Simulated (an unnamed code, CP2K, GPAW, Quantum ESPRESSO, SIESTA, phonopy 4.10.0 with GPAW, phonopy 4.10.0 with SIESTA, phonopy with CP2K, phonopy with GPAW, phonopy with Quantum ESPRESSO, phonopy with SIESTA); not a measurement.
# YAlSe3 (Pm-3m): frozen phonons in the unit cell, part 2 of 3

Wanted: relaxed cell and Γ modes of YAlSe3 (Pm-3m), from more than one program.

Quantum ESPRESSO 7.5; DFT LDA, scalar-relativistic, plane waves, JTH PAW pseudopotentials (first level; the others are named where they enter).

So far, highest optical zone-centre mode (no LO-TO term) (cm⁻¹): step 5 (from forces to phonons, Quantum ESPRESSO LDA (own cell)) 356.

The structure was built from a prototype and need not be the compound's stable phase.

### 7. Displaced cells, GPAW LDA (own cell)

Level of this step: DFT LDA, scalar-relativistic, plane waves, GPAW PAW setups (GPAW).

File forces.py:

```python
import os
import numpy as np
from ase.io import read, write
from gpaw import GPAW, PW, FermiDirac
from glob import glob
from ase.parallel import parprint, world

def calculator(label):
    return GPAW(mode=PW(600), xc='LDA', kpts={'size': (8, 8, 8), 'gamma': True}, occupations=FermiDirac(0.1),
                convergence={'forces': 1e-4, 'density': 1e-7}, maxiter=200, txt=label + '.txt')

forces = []
for name in sorted(glob('POSCAR-*')):
    atoms = read(name, format='vasp')
    atoms.calc = calculator(name.replace('POSCAR', 'disp'))
    forces.append(atoms.get_forces())
    parprint(name, 'energy', round(atoms.get_potential_energy(), 6), 'eV  largest force', round(float(abs(forces[-1]).max()), 5), 'eV/A', flush=True)
if world.rank == 0:
    np.save('forces.npy', np.array(forces))
```

File POSCAR:

```
Y  Al Se
 1.0000000000000000
     4.7948908000000010    0.0000000000000000    0.0000000000000000
     0.0000000000000000    4.7948908000000010    0.0000000000000000
     0.0000000000000000    0.0000000000000000    4.7948908000000010
 Y   Al  Se 
   1   1   3
Direct
  0.0000000000000000  0.0000000000000000  0.0000000000000000
  0.5000000000000000  0.5000000000000000  0.5000000000000000
  0.5000000000000000  0.5000000000000000  0.0000000000000000
  0.5000000000000000  0.0000000000000000  0.5000000000000000
  0.0000000000000000  0.5000000000000000  0.5000000000000000
```

File displace.py:

```python
import phonopy
from phonopy.interface.calculator import read_crystal_structure, write_supercells_with_displacements

cell, info = read_crystal_structure('POSCAR', interface_mode='vasp')
ph = phonopy.Phonopy(cell, supercell_matrix=[1, 1, 1], primitive_matrix='P')
ph.generate_displacements(distance=0.02)
write_supercells_with_displacements('vasp', ph.supercell, ph.supercells_with_displacements)
ph.save('phonopy_disp.yaml')
print(len(ph.supercells_with_displacements), 'displaced supercells of', len(ph.supercell), 'atoms')
```

On the command line:

```console
> python displace.py
> mpirun -n 4 gpaw python forces.py
```

Output:

```text
POSCAR-001 energy -26.081461 eV  largest force 0.06316 eV/A
POSCAR-002 energy -26.079268 eV  largest force 0.20486 eV/A
POSCAR-003 energy -26.079606 eV  largest force 0.20627 eV/A
```

Worked out from the results:

```
net force left over, by displaced cell : 0, 0, 0 eV/Å
```

The largest force components lie between 0.063 and 0.21 eV/Å.

### 8. From forces to phonons, GPAW LDA (own cell)

File phonons.py:

```python
import numpy as np
import phonopy

ph = phonopy.load('phonopy_disp.yaml', produce_fc=False, is_nac=False)
f = np.load('forces.npy')
ph.forces = f - f.mean(axis=1, keepdims=True)
ph.produce_force_constants()
ph.symmetrize_force_constants()
ph.run_qpoints([[0, 0, 0]])
print('THz', np.round(ph.qpoints.frequencies[0], 3))
ph.set_irreps([0, 0, 0], degeneracy_tolerance=0.05)
ph.show_irreps()
```

On the command line:

```console
> python phonons.py
```

Output:

```text
THz [-3.811 -3.811 -3.811 -3.233 -3.233 -3.233 -0.    -0.     0.     1.83
  1.83   1.83  10.743 10.743 10.743]

-------------------------------
  Irreducible representations
-------------------------------
q-point: [0. 0. 0.]
Point group: m-3m
Point group at q-point: m-3m

Original rotation matrices:

     1         2         3         4         5         6
 --------  --------  --------  --------  --------  --------
  1  0  0  -1  0  0   0 -1  0   0  1  0  -1  0  0   1  0  0
  0  1  0   0 -1  0   1  0  0  -1  0  0   0 -1  0   0  1  0
  0  0  1   0  0 -1   0  0  1   0  0 -1   0  0  1   0  0 -1

     7         8         9        10        11        12
 --------  --------  --------  --------  --------  --------
  0  1  0   0 -1  0   1  0  0  -1  0  0   0 -1  0   0  1  0
 -1  0  0   1  0  0   0 -1  0   0  1  0  -1  0  0   1  0  0
  0  0  1   0  0 -1   0  0 -1   0  0  1   0  0 -1   0  0  1

    13        14        15        16        17        18
 --------  --------  --------  --------  --------  --------
 -1  0  0   1  0  0   0  1  0   0 -1  0   0  0  1   0  0 -1
  0  1  0   0 -1  0   1  0  0  -1  0  0   1  0  0  -1  0  0
  0  0 -1   0  0  1   0  0 -1   0  0  1   0  1  0   0 -1  0

    19        20        21        22        23        24
 --------  --------  --------  --------  --------  --------
  0  0  1   0  0 -1   0  0  1   0  0 -1   0  0  1   0  0 -1
  0 -1  0   0  1  0  -1  0  0   1  0  0   0  1  0   0 -1  0
  1  0  0  -1  0  0   0 -1  0   0  1  0  -1  0  0   1  0  0

    25        26        27        28        29        30
 --------  --------  --------  --------  --------  --------
  0  0 -1   0  0  1   0  0 -1   0  0  1   0  0 -1   0  0  1
  1  0  0  -1  0  0   0 -1  0   0  1  0  -1  0  0   1  0  0
  0 -1  0   0  1  0  -1  0  0   1  0  0   0  1  0   0 -1  0

    31        32        33        34        35        36
 --------  --------  --------  --------  --------  --------
  0  0 -1   0  0  1   0  1  0   0 -1  0   1  0  0  -1  0  0
[...]
37        38        39        40        41        42
 --------  --------  --------  --------  --------  --------
[...]
43        44        45        46        47        48
 --------  --------  --------  --------  --------  --------
[...]
Transformation matrix:

 1.000  0.000  0.000
 0.000  1.000  0.000
 0.000  0.000  1.000

Rotation matrices after transformation matrix:

     E         i        C4        S4       C4^2       sgh
 --------  --------  --------  --------  --------  --------
[...]
C4        S4       C4^2       sgh       C2        sgd
 --------  --------  --------  --------  --------  --------
[...]
C4^2       sgh       C2        sgd       C3        S6
 --------  --------  --------  --------  --------  --------
[...]
C2        sgd       C3        S6        C4        S4
 --------  --------  --------  --------  --------  --------
[...]
C3        S6        C2        sgd       C3        S6
 --------  --------  --------  --------  --------  --------
[...]
C4        S4        C3        S6        C4        S4
 --------  --------  --------  --------  --------  --------
[...]
0  1  0   0 -1  0   0  0  1   0  0 -1   0  0  1   0  0 -1
  1  0  0  -1  0  0   1  0  0  -1  0  0   0 -1  0   0  1  0

    C3        S6        C2        sgd       C3        S6
 --------  --------  --------  --------  --------  --------
  0 -1  0   0  1  0  -1  0  0   1  0  0   0 -1  0   0  1  0
  0  0  1   0  0 -1   0  0  1   0  0 -1   0  0 -1   0  0  1
 -1  0  0   1  0  0   0  1  0   0 -1  0   1  0  0  -1  0  0

    C2        sgd       C3        S6        C4        S4
 --------  --------  --------  --------  --------  --------
 -1  0  0   1  0  0   0  1  0   0 -1  0   1  0  0  -1  0  0
  0  0 -1   0  0  1   0  0 -1   0  0  1   0  0 -1   0  0  1
  0 -1  0   0  1  0  -1  0  0   1  0  0   0  1  0   0 -1  0

Character table:

  1 (  -3.811): T1u
    ( 3,   0.0) ( 3, 180.0) ( 1,   0.0) ( 1, 180.0) ( 1, 180.0) ( 1,   0.0)
    ( 1,   0.0) ( 1, 180.0) ( 1, 180.0) ( 1,   0.0) ( 1, 180.0) ( 1,   0.0)
    ( 1, 180.0) ( 1,   0.0) ( 1, 180.0) ( 1,   0.0) ( 0,   0.0) ( 0,   0.0)
    ( 1, 180.0) ( 1,   0.0) ( 0,   0.0) ( 0,   0.0) ( 1,   0.0) ( 1, 180.0)
    ( 0,   0.0) ( 0,   0.0) ( 1, 180.0) ( 1,   0.0) ( 0,   0.0) ( 0,   0.0)
    ( 1,   0.0) ( 1, 180.0) ( 0,   0.0) ( 0,   0.0) ( 1,   0.0) ( 1, 180.0)
    ( 0,   0.0) ( 0,   0.0) ( 1, 180.0) ( 1,   0.0) ( 0,   0.0) ( 0,   0.0)
    ( 1, 180.0) ( 1,   0.0) ( 0,   0.0) ( 0,   0.0) ( 1,   0.0) ( 1, 180.0)

  4 (  -3.233): T2u
    ( 3,   0.0) ( 3, 180.0) ( 1, 180.0) ( 1,   0.0) ( 1, 180.0) ( 1,   0.0)
    ( 1, 180.0) ( 1,   0.0) ( 1, 180.0) ( 1,   0.0) ( 1,   0.0) ( 1, 180.0)
    ( 1, 180.0) ( 1,   0.0) ( 1,   0.0) ( 1, 180.0) ( 0,   0.0) ( 0,   0.0)
    ( 1,   0.0) ( 1, 180.0) ( 0,   0.0) ( 0,   0.0) ( 1, 180.0) ( 1,   0.0)
    ( 0,   0.0) ( 0,   0.0) ( 1,   0.0) ( 1, 180.0) ( 0,   0.0) ( 0,   0.0)
    ( 1, 180.0) ( 1,   0.0) ( 0,   0.0) ( 0,   0.0) ( 1, 180.0) ( 1,   0.0)
    ( 0,   0.0) ( 0,   0.0) ( 1,   0.0) ( 1, 180.0) ( 0,   0.0) ( 0,   0.0)
    ( 1,   0.0) ( 1, 180.0) ( 0,   0.0) ( 0,   0.0) ( 1, 180.0) ( 1,   0.0)

  7 (  -0.000): T1u
[...]
10 (   1.830): T1u
[...]
13 (  10.743): T1u
    ( 3,   0.0) ( 3, 180.0) ( 1,   0.0) ( 1, 180.0) ( 1, 180.0) ( 1,   0.0)
    ( 1,   0.0) ( 1, 180.0) ( 1, 180.0) ( 1,   0.0) ( 1, 180.0) ( 1,   0.0)
    ( 1, 180.0) ( 1,   0.0) ( 1, 180.0) ( 1,   0.0) ( 0,   0.0) ( 0,   0.0)
    ( 1, 180.0) ( 1,   0.0) ( 0,   0.0) ( 0,   0.0) ( 1,   0.0) ( 1, 180.0)
    ( 0,   0.0) ( 0,   0.0) ( 1, 180.0) ( 1,   0.0) ( 0,   0.0) ( 0,   0.0)
    ( 1,   0.0) ( 1, 180.0) ( 0,   0.0) ( 0,   0.0) ( 1,   0.0) ( 1, 180.0)
    ( 0,   0.0) ( 0,   0.0) ( 1, 180.0) ( 1,   0.0) ( 0,   0.0) ( 0,   0.0)
    ( 1, 180.0) ( 1,   0.0) ( 0,   0.0) ( 0,   0.0) ( 1,   0.0) ( 1, 180.0)
```

Worked out from the results:

* highest optical zone-centre mode (no LO-TO term): 358.4 cm⁻¹
* lowest optical zone-centre mode: -127.1 cm⁻¹

No LO-TO term; unit eigenvectors of the mass-weighted matrix. Modes at Γ, with each element's share of the kinetic energy (negative means imaginary):

```
mode  frequency (cm⁻¹)  symmetry  Y %  Al %  Se %
   1            -127.1       T1u   63     1    37
   2            -127.1       T1u   63     1    37
   3            -127.1       T1u   63     1    37
   4            -107.8       T2u    0     0   100
   5            -107.8       T2u    0     0   100
   6            -107.8       T2u    0     0   100
   7               0.0       T1u   25     8    67
   8               0.0       T1u   25     8    67
   9               0.0       T1u   25     8    67
  10              61.0       T1u   12    31    57
  11              61.0       T1u   12    31    57
  12              61.0       T1u   12    31    57
  13             358.4       T1u    0    61    39
  14             358.4       T1u    0    61    39
  15             358.4       T1u    0    61    39
```

The highest optical mode goes from 355.8 cm⁻¹ in the first level to 358.4 cm⁻¹, in a cell 0.2 % larger.

### 9. Side by side: Quantum ESPRESSO LDA JTH PAW 40 (own cell) and GPAW LDA 600 (own cell)

Modes are matched by rank at each shared wavevector, so modes of unlike symmetry can be paired where their order differs.

Numbers from this step:

| Item | Value |
| --- | --- |
| root-mean-square difference | 1.57 cm⁻¹ |
| largest difference | 2.54 cm⁻¹ |

Mode numbers are those of the first run; the acoustic modes at Γ are left out. Frequencies side by side, by row:

| q (reciprocal lattice) | mode | Quantum ESPRESSO LDA JTH PAW 40 (own cell) (cm⁻¹) | GPAW LDA 600 (own cell) (cm⁻¹) |
| --- | --- | --- | --- |
| 0 0 0 | 1 | -126.5 | -127.1 |
| 0 0 0 | 2 | -126.5 | -127.1 |
| 0 0 0 | 3 | -126.5 | -127.1 |
| 0 0 0 | 4 | -107.7 | -107.8 |
| 0 0 0 | 5 | -107.7 | -107.8 |
| 0 0 0 | 6 | -107.7 | -107.8 |
| 0 0 0 | 10 | 59.3 | 61.05 |
| 0 0 0 | 11 | 59.3 | 61.05 |
| 0 0 0 | 12 | 59.3 | 61.05 |
| 0 0 0 | 13 | 355.8 | 358.4 |
| 0 0 0 | 14 | 355.8 | 358.4 |
| 0 0 0 | 15 | 355.8 | 358.4 |

The largest difference on the solved modes is 2.5 cm⁻¹, 0.71 % of the first level's highest frequency.

### 10. Forces on displaced atoms, SIESTA LDA SZP

Strictly confined atomic orbitals (SZP) keep the basis small; forces then carry an error of the basis and a ripple from the real-space grid.

This step: DFT LDA, numerical atomic orbitals (SZP), PseudoDojo norm-conserving pseudopotentials converted to PSML (SIESTA 5.4.2).

File forces.py:

```python
import os
import numpy as np
from ase.io import read, write
from ase.units import Rydberg
from ase.calculators.siesta import Siesta
from ase.calculators.siesta.parameters import Species
from glob import glob

def calculator(label):
    return Siesta(label='siesta', directory=label, command='mpirun -n 4 siesta < PREFIX.fdf > PREFIX.out', xc='PW92', basis_set='SZP',
                  energy_shift=0.01 * Rydberg, mesh_cutoff=800 * Rydberg, spin='non-polarized', pseudo_path=os.path.abspath('pseudo'), symlink_pseudos=True,
                  species=[Species(symbol=e, basis_set='SZP', pseudopotential=e + '.psml') for e in ['Y', 'Al', 'Se']],
                  fdf_arguments={'kgrid.MonkhorstPack': ['8 0 0 0.0', '0 8 0 0.0', '0 0 8 0.0'], 'SCF.DM.Tolerance': 1e-6, 'MaxSCFIterations': 200, 'SCF.MustConverge': True,
                                 'ElectronicTemperature': '0.1 eV', 'SCF.Mixer.Weight': 0.2, 'SCF.Mixer.History': 8, 'Diag.ParallelOverK': True,
                                 'Grid.CellSampling': ['0.5 0.5 0.0', '0.5 0.0 0.5', '0.0 0.5 0.5']})

forces = []
for name in sorted(glob('POSCAR-*')):
    atoms = read(name, format='vasp')
    atoms.calc = calculator(name.replace('POSCAR', 'disp'))
    forces.append(atoms.get_forces())
    print(name, 'energy', round(atoms.get_potential_energy(), 6), 'eV  largest force', round(float(abs(forces[-1]).max()), 5), 'eV/A', flush=True)
np.save('forces.npy', np.array(forces))
```

File POSCAR:

```
Y  Al Se
 1.0000000000000000
     4.7921828999999985    0.0000000000000000    0.0000000000000000
     0.0000000000000000    4.7921828999999985    0.0000000000000000
     0.0000000000000000    0.0000000000000000    4.7921828999999985
 Y   Al  Se 
   1   1   3
Direct
  0.0000000000000000  0.0000000000000000  0.0000000000000000
  0.5000000000000000  0.5000000000000000  0.5000000000000000
  0.5000000000000000  0.5000000000000000  0.0000000000000000
  0.5000000000000000  0.0000000000000000  0.5000000000000000
  0.0000000000000000  0.5000000000000000  0.5000000000000000
```

displace.py is that of step 7.

On the command line:

```console
> python displace.py
> python forces.py
```

Output:

```text
POSCAR-001 energy -11067.018625 eV  largest force 0.05463 eV/A
POSCAR-002 energy -11067.01567 eV  largest force 0.30236 eV/A
POSCAR-003 energy -11067.016298 eV  largest force 0.28525 eV/A
```

Numbers from this step:

```yaml
net_force_left_over_by_displaced_cell: 8.00e-5, 1.00e-5, 1.00e-4 eV/Å
```

The largest force components lie between 0.055 and 0.30 eV/Å.

### 11. From forces to phonons, SIESTA LDA SZP

phonons.py is that of step 8.

On the command line:

```console
> python phonons.py
```

Output:

```text
THz [-3.769 -3.769 -3.769 -3.132 -3.132 -3.132 -0.    -0.     0.     1.968
  1.968  1.968 13.078 13.078 13.078]

-------------------------------
  Irreducible representations
-------------------------------
q-point: [0. 0. 0.]
Point group: m-3m
Point group at q-point: m-3m

Original rotation matrices:

     1         2         3         4         5         6
 --------  --------  --------  --------  --------  --------
  1  0  0  -1  0  0   0 -1  0   0  1  0  -1  0  0   1  0  0
  0  1  0   0 -1  0   1  0  0  -1  0  0   0 -1  0   0  1  0
  0  0  1   0  0 -1   0  0  1   0  0 -1   0  0  1   0  0 -1

     7         8         9        10        11        12
 --------  --------  --------  --------  --------  --------
[...]
13        14        15        16        17        18
 --------  --------  --------  --------  --------  --------
[...]
37        38        39        40        41        42
[...]
43        44        45        46        47        48
[...]
Transformation matrix:

 1.000  0.000  0.000
 0.000  1.000  0.000
[...]
C2        sgd       C3        S6        C4        S4
[...]
C3        S6        C2        sgd       C3        S6
[...]
C4        S4        C3        S6        C4        S4
[...]
C3        S6        C2        sgd       C3        S6
 --------  --------  --------  --------  --------  --------
[...]
C2        sgd       C3        S6        C4        S4
 --------  --------  --------  --------  --------  --------
[...]
0  0 -1   0  0  1   0  0 -1   0  0  1   0  0 -1   0  0  1
  0 -1  0   0  1  0  -1  0  0   1  0  0   0  1  0   0 -1  0

Character table:

  1 (  -3.769): T1u
    ( 3,   0.0) ( 3, 180.0) ( 1,   0.0) ( 1, 180.0) ( 1, 180.0) ( 1,   0.0)
    ( 1,   0.0) ( 1, 180.0) ( 1, 180.0) ( 1,   0.0) ( 1, 180.0) ( 1,   0.0)
    ( 1, 180.0) ( 1,   0.0) ( 1, 180.0) ( 1,   0.0) ( 0,   0.0) ( 0,   0.0)
[...]
4 (  -3.132): T2u
[...]
7 (  -0.000): T1u
[...]
10 (   1.968): T1u
[...]
13 (  13.078): T1u
[...]
( 0,   0.0) ( 0,   0.0) ( 1, 180.0) ( 1,   0.0) ( 0,   0.0) ( 0,   0.0)
    ( 1, 180.0) ( 1,   0.0) ( 0,   0.0) ( 0,   0.0) ( 1,   0.0) ( 1, 180.0)
```

Worked out from the results:

```yaml
highest_optical_zone_centre_mode_no_lo_to_term: 436.2 cm⁻¹
lowest_optical_zone_centre_mode: -125.7 cm⁻¹
```

No LO-TO term; unit eigenvectors of the mass-weighted matrix. Modes at Γ, with each element's share of the kinetic energy (negative means imaginary):

```
mode  frequency (cm⁻¹)  symmetry  Y %  Al %  Se %
   1            -125.7       T1u   58     1    41
   2            -125.7       T1u   58     1    41
   3            -125.7       T1u   58     1    41
   4            -104.5       T2u    0     0   100
   5            -104.5       T2u    0     0   100
   6            -104.5       T2u    0     0   100
   7               0.0       T1u   25     8    67
   8               0.0       T1u   25     8    67
   9               0.0       T1u   25     8    67
  10              65.6       T1u   17    28    55
  11              65.6       T1u   17    28    55
  12              65.6       T1u   17    28    55
  13             436.2       T1u    0    64    36
  14             436.2       T1u    0    64    36
  15             436.2       T1u    0    64    36
```

Displacements in mode 2 (-125.7 cm⁻¹), the largest set to 1:
```
Y1   1.00  0.07  0.89
Al2  0.26  0.02  0.23
Se3 -0.63 -0.04  0.05
Se4 -0.63  0.00 -0.56
Se5  0.05 -0.04 -0.56
```

Displacements in mode 15 (436.2 cm⁻¹), the largest set to 1:
```
Y1   0.00  0.00  0.00
Al2  1.00  0.00  0.00
Se3  0.05  0.00  0.00
Se4  0.05  0.00  0.00
Se5 -0.44  0.00  0.00
```

The highest optical mode goes from 356 cm⁻¹ in the first level to 436 cm⁻¹ in the same cell.

### 12. The two compared: Quantum ESPRESSO LDA JTH PAW 40 (own cell) and SIESTA LDA SZP

Numbers from this step:

| Item | Value |
| --- | --- |
| root-mean-square difference | 40.37 cm⁻¹ |
| largest difference | 80.41 cm⁻¹ |

Optical modes, paired by symmetry label. Frequencies side by side, by row:

| q (reciprocal lattice) | mode | Quantum ESPRESSO LDA JTH PAW 40 (own cell) (cm⁻¹) | SIESTA LDA SZP (cm⁻¹) |
| --- | --- | --- | --- |
| 0 0 0 | 1 | -126.5 | -125.7 |
| 0 0 0 | 2 | -126.5 | -125.7 |
| 0 0 0 | 3 | -126.5 | -125.7 |
| 0 0 0 | 4 | -107.7 | -104.5 |
| 0 0 0 | 5 | -107.7 | -104.5 |
| 0 0 0 | 6 | -107.7 | -104.5 |
| 0 0 0 | 10 | 59.3 | 65.64 |
| 0 0 0 | 11 | 59.3 | 65.64 |
| 0 0 0 | 12 | 59.3 | 65.64 |
| 0 0 0 | 13 | 355.8 | 436.2 |
| 0 0 0 | 14 | 355.8 | 436.2 |
| 0 0 0 | 15 | 355.8 | 436.2 |

The largest difference on the solved modes is 80.4 cm⁻¹, 23 % of the first level's highest frequency, on a mode that goes from 356 to 436 cm⁻¹.

### 13. Displaced cells, CP2K GFN1-xTB

Extended tight binding keeps a minimal basis and fitted matrix elements, to save cost against DFT; its parameters were fitted to molecules.

This step: GFN1-xTB tight binding, periodic (CP2K 2026.2).

File forces.py:

```python
import os
import numpy as np
from ase.io import read, write
from ase.calculators.cp2k import CP2K
from glob import glob

INP = '''&FORCE_EVAL
 &DFT
  &QS
   METHOD xTB
   EPS_DEFAULT 1E-12
   &XTB
    GFN_TYPE 1
    DO_EWALD T
    CHECK_ATOMIC_CHARGES F
   &END
  &END
  &POISSON
   &EWALD
    EWALD_TYPE SPME
    ALPHA 1.0
    GMAX 75
   &END
  &END
  &KPOINTS
   SCHEME MONKHORST-PACK 8 8 8
   GAMMA_CENTERED T
  &END
  &SCF
   EPS_SCF 1E-6
   SCF_GUESS ATOMIC
   ADDED_MOS 10
   &DIAGONALIZATION
   &END
   &MIXING
    METHOD BROYDEN_MIXING
    ALPHA 0.2
    NBUFFER 10
   &END
   &SMEAR
    METHOD FERMI_DIRAC
    ELECTRONIC_TEMPERATURE 1160
   &END
  &END
 &END
&END'''

def calculator(label):
    return CP2K(command='mpirun -n 4 cp2k.psmp -s', label=label, xc=None, basis_set=None, basis_set_file=None, potential_file=None,
                pseudo_potential=None, cutoff=None, max_scf=200, poisson_solver=None, stress_tensor=False, print_level='MEDIUM', inp=INP)

forces = []
for name in sorted(glob('POSCAR-*')):
    atoms = read(name, format='vasp')
    atoms.calc = calculator(name.replace('POSCAR', 'disp'))
    forces.append(atoms.get_forces())
    print(name, 'energy', round(atoms.get_potential_energy(), 6), 'eV  largest force', round(float(abs(forces[-1]).max()), 5), 'eV/A', flush=True)
    atoms.calc.close()
np.save('forces.npy', np.array(forces))
```

POSCAR is that of step 10.

Changes to displace.py since step 10:

```diff
@@ -5,3 +5,3 @@
 ph = phonopy.Phonopy(cell, supercell_matrix=[1, 1, 1], primitive_matrix='P')
-ph.generate_displacements(distance=0.02)
+ph.generate_displacements(distance=0.03)
 write_supercells_with_displacements('vasp', ph.supercell, ph.supercells_with_displacements)
```

On the command line:

```console
> python displace.py
> python forces.py
```

Output:

```text
POSCAR-001 energy -346.81669 eV  largest force 0.01906 eV/A
POSCAR-002 energy -346.814201 eV  largest force 0.23766 eV/A
POSCAR-003 energy -346.812914 eV  largest force 0.32817 eV/A
```

Worked out from the results:

```yaml
net_force_left_over_by_displaced_cell: 0, 0, 0 eV/Å
```

The largest force components lie between 0.019 and 0.33 eV/Å.

[end of part 2 of 3]

[Host names and launcher messages were left out of these logs when they were recorded.]

[Logs are printed without paths, hosts, clocks, repeated set-up lines and the standing remarks that a program may print on its own settings, such as how far it seeks lower states.]

[Hosts, paths, dates, database ids (printed as entryN), source tags and the programs' standing remarks are cut or masked in the printed files.]
